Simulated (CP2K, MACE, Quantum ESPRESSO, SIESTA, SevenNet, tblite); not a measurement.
**Binding in Zr2CO2 MXene/Bi2Te3 quintuple layer periodic stack (55 atoms), from plane waves to learned potentials**

How much energy holds the two parts of Zr2CO2 MXene/Bi2Te3 quintuple layer periodic stack (55 atoms) together at one geometry, and how far do cheaper bases, tight binding and learned potentials lie from plane waves?

The results are calculated values.

### Step 1. The structure

The cell holds 55 atoms (7 C, 14 Zr, 14 O, 12 Te and 8 Bi), with edges of 8.76, 8.76 and 18.61 Å. Recipe: 7 cells of Zr2CO2 MXene (a = 3.31 Å, strained +0.01 %) and 4 cells of Bi2Te3 quintuple layer (a = 4.38 Å, -0.01 %) on one hexagonal cell, twist 40.89 deg; facing planes 3.34, 3.17 Å apart; periodic along z; displaced by a Gaussian of 0.01 Å. Regions: layer 1, 35 atoms; layer 2, 20 atoms.

### Step 2. The reference input

Quantum ESPRESSO 7.5: Kohn-Sham DFT, PBE+D3(BJ), SSSP efficiency 1.3.0 pseudopotentials, plane waves. Its input, pw.in, for the unchanged cell:

```
&control
  calculation = 'scf'
  pseudo_dir = './pseudo'
  outdir = './tmp'
  disk_io = 'none'
  tprnfor = .true.
/
&system
  ibrav = 0
  nat = 55
  ntyp = 5
  ecutwfc = 60
  ecutrho = 480
  nosym = .true.
  occupations = 'smearing'
  smearing = 'fd'
  degauss = 0.003675
  vdw_corr = 'dft-d3'
  dftd3_version = 4
  dftd3_threebody = .false.
/
&electrons
  conv_thr = 2.8e-07
  electron_maxstep = 100
  mixing_beta = 0.2
  mixing_mode = 'local-TF'
  diagonalization = 'david'
/
ATOMIC_SPECIES
C 12.011 C.upf
Zr 91.224 Zr.upf
O 15.999 O.upf
Te 127.600 Te.upf
Bi 208.980 Bi.upf
CELL_PARAMETERS angstrom
8.75870 0.00000 0.00000
-4.37935 7.58526 0.00000
0.00000 0.00000 18.61000
ATOMIC_POSITIONS crystal
C 0.14394 0.71308 0.12404
Zr 0.37973 0.90357 0.19687
Zr 0.33403 0.66565 0.04966
O 0.33242 0.66505 0.24653
[... 49 atom lines left out ...]
Te 0.40206 0.93902 0.42685
Te 0.23668 0.10600 0.82923
K_POINTS gamma
```

```console
$ OMP_NUM_THREADS=1 pw.x -in pw.in > output.txt
```

Run time: 29 min. Hardware: 1 MPI rank of Arm Neoverse V1, shared host; peak memory 3.4 GiB.

It converged with an r.m.s. force component of 0.26 eV/Å.

### Step 3. Programs and settings

Every level solves the same cells as single points, and levels with atom-centred bases add cells with ghost atoms. CPU time is summed over a level's finished runs, on a host shared with the other runs, so it is rough; the force column is the median over cells of the r.m.s. difference of force components from the reference.

```
                       level                      basis or training data  k-points  runs finished  CPU time  peak memory (GiB)  force difference (meV/Å)
              QE, PBE+D3(BJ)     plane waves, SSSP efficiency, 60/480 Ry         Γ         3 of 3    45 min                3.4                 reference
CP2K double zeta, PBE+D3(BJ)  DZVP-MOLOPT-SR, GTH-PBE potentials, 600 Ry         Γ         5 of 5         -                  -                        34
             tblite GFN1-xTB  tight binding with its own dispersion term         Γ         3 of 3         -                  -                       447
           MACE MPA-0 medium          trained on PBE(+U) plane-wave data         -         3 of 3         -                  -                       200
                  SevenNet 0          trained on PBE(+U) plane-wave data         -         3 of 3         -                  -                       245
```

The reference's own r.m.s. force component runs from 242 to 264 meV/Å over these cells.

### Step 4. Interaction energy

Whole cell less its two parts, each frozen at its place in the whole and solved in the same cell at the same level, so that each level's energy zero cancels. The face is 66.44 Å², and the periodic stack holds two interfaces; the nearest atoms of the two parts stand 3.25 Å apart. Counterpoise: each part solved again with the other's basis functions left in place, without its atoms.

```
                       level  interaction (eV)  per area (meV/Å²)  with counterpoise (meV/Å²)  pairwise dispersion term (meV/Å²)  the rest (meV/Å²)
              QE, PBE+D3(BJ)            -2.497              -18.8                           -                              -21.6                2.8
CP2K double zeta, PBE+D3(BJ)            -2.647              -19.9                       -18.7                              -21.4                1.5
             tblite GFN1-xTB            -3.113              -23.4                           -                                  -                  -
           MACE MPA-0 medium            -0.394               -3.0                           -                                  -                  -
                  SevenNet 0             0.335                2.5                           -                                  -                  -
```

The rest is the uncorrected interaction less the dispersion term. Worked for the reference: -53140.5280 eV for the whole, less -28637.6716 and -24500.3596 eV for the parts, leaves -2.4968 eV; over 66.44 Å² and two interfaces that is -18.8 meV/Å², or -0.30 J/m².

### Step 5. Gaps

Highest filled to lowest empty Kohn-Sham level on the runs' k-points, in eV; a dash marks partly filled levels or a spacing under 0.15 eV.

```
                       level  whole  lower part  upper part
              QE, PBE+D3(BJ)   1.23        1.67        1.30
CP2K double zeta, PBE+D3(BJ)   1.24        1.67        1.33
```

### Step 6. Outcome

With plane waves (PBE+D3(BJ)) the parts bind by 18.8 meV/Å² at this geometry: the dispersion term gives -21.6 and the rest 2.8 meV/Å². CP2K double zeta, PBE+D3(BJ) gives -19.9 meV/Å²; counterpoise takes 1.3 off the binding and leaves -18.7, closer to the reference, which lies between the two. CP2K double zeta, PBE+D3(BJ) shares the reference's dispersion term within 1 meV/Å², so agreement with it tests only the rest.

The learned potentials give -3.0 (MACE MPA-0 medium) and 2.5 (SevenNet 0) meV/Å². They carry no dispersion term, so the fair yardstick is the reference without it, 2.8 meV/Å². tblite GFN1-xTB gives -23.4 meV/Å², 1.2 times the reference. The gap of the whole cell runs from 1.23 to 1.24 eV over the DFT levels.

Caveats: The parts are frozen, so their deformation isn't counted. Without counterpoise, atom-centred bases tend to overbind, since each part borrows the other's functions; counterpoise can overcorrect a small basis. No level relaxed the geometry, so these aren't equilibrium binding energies. The reference samples only Γ, in a cell whose shortest periodic width is 8 Å. Spin–orbit coupling is left out, which matters for the levels of the heavy elements. The reference isn't exact: its cutoffs and mesh weren't converged further here. The learned potentials mimic data converged in k, so the sampling error of the reference's coarse mesh counts against them here, while programs on the same mesh share it. Where levels are smeared, the DFT runs use Fermi–Dirac occupations at 580 K (0.05 eV), and energies are free energies.

[Logs are printed without paths, hosts, clocks, repeated set-up lines and the standing remarks that a program may print on its own settings, such as how far it seeks lower states.]

[Hosts, paths, dates, database ids (printed as entryN), source tags and the programs' standing remarks are cut or masked in the printed files.]
